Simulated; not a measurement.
Entries from a set of simulations; values are calculated unless marked as measured.

**Stack of 1T-ZrSSe under alpha-Al2Se3 ferroelectric layer, shifted by a third of the diagonal in a perpendicular field**

The cell holds 8 atoms: 4 Se, 1 Zr, 1 S and 2 Al. Cell: a = 3.718 Å, b = 3.718 Å, c = 30.886 Å, α = 90.0°, β = 90.0°, γ = 120.0°. Regions: layer 1: 1T-ZrSSe, 3 atoms (1 Se, 1 Zr and 1 S); layer 2: alpha-Al2Se3 ferroelectric layer, 5 atoms (3 Se and 2 Al). Vacuum lies along c.

```xyz
8
Lattice="3.7176 0.0000 0.0000 -1.8588 3.2195 0.0000 0.0000 0.0000 30.8861" Properties=species:S:1:pos:R:3
Se    1.8588    1.0732    9.0000
Zr    0.0000    0.0000   10.6372
S     0.0000    2.1464   12.0346
Se    0.0000    2.1464   15.6076
Al    1.8588    1.0732   16.7535
Se    1.8588    1.0732   19.0703
Al    0.0000    0.0000   20.6369
Se    0.0000    2.1464   21.8861
```

- method: plane-wave DFT, PBE-D3(BJ), built-in PAW (and 1 further level or step)
- program: unnamed code
- settings of one run: cutoff 420 eV, 12×12×1 k-mesh, smearing width 0.02585 eV, 2 layers, PAW set soft 2
- cost: 4 runs, 10 min in all on 4 threads of Intel Xeon at 2.50GHz (Skylake/Cascade Lake), shared host (the runs of this entry)
- notes: The program’s warnings: xc potential rough in thin density. Semilocal functionals give gaps that are too small, and excitons are not included. Spin-orbit coupling is left out.
- gap without field: 0.0560 eV
- ionisation energy, upper face: 6.35 eV
- electron affinity, upper face: 6.30 eV
- step between the vacuum levels: 1.12 eV
- equivalent conductor thickness, atoms held: 14.8 Å

The induced dipole equals that of a perfect conductor 14.80 Å thick, while the outer atoms lie 12.89 Å apart; an out-of-plane ε follows only once a thickness t is chosen, by 1 − 1/ε = 14.80 Å / t. The two faces differ: the vacuum level above lies 1.12 eV higher than the one below.

[Logs are printed without paths, hosts, clocks, repeated set-up lines and the standing remarks that a program may print on its own settings, such as how far it seeks lower states.]

[Hosts, paths, dates, database ids (printed as entryN), source tags and the programs' standing remarks are cut or masked in the printed files.]

[Maps of the electrostatic potential energy from the program leave out the sawtooth potential of an applied field or a dipole correction, so their vacuum need not be flat; planar profiles and work functions include it.]
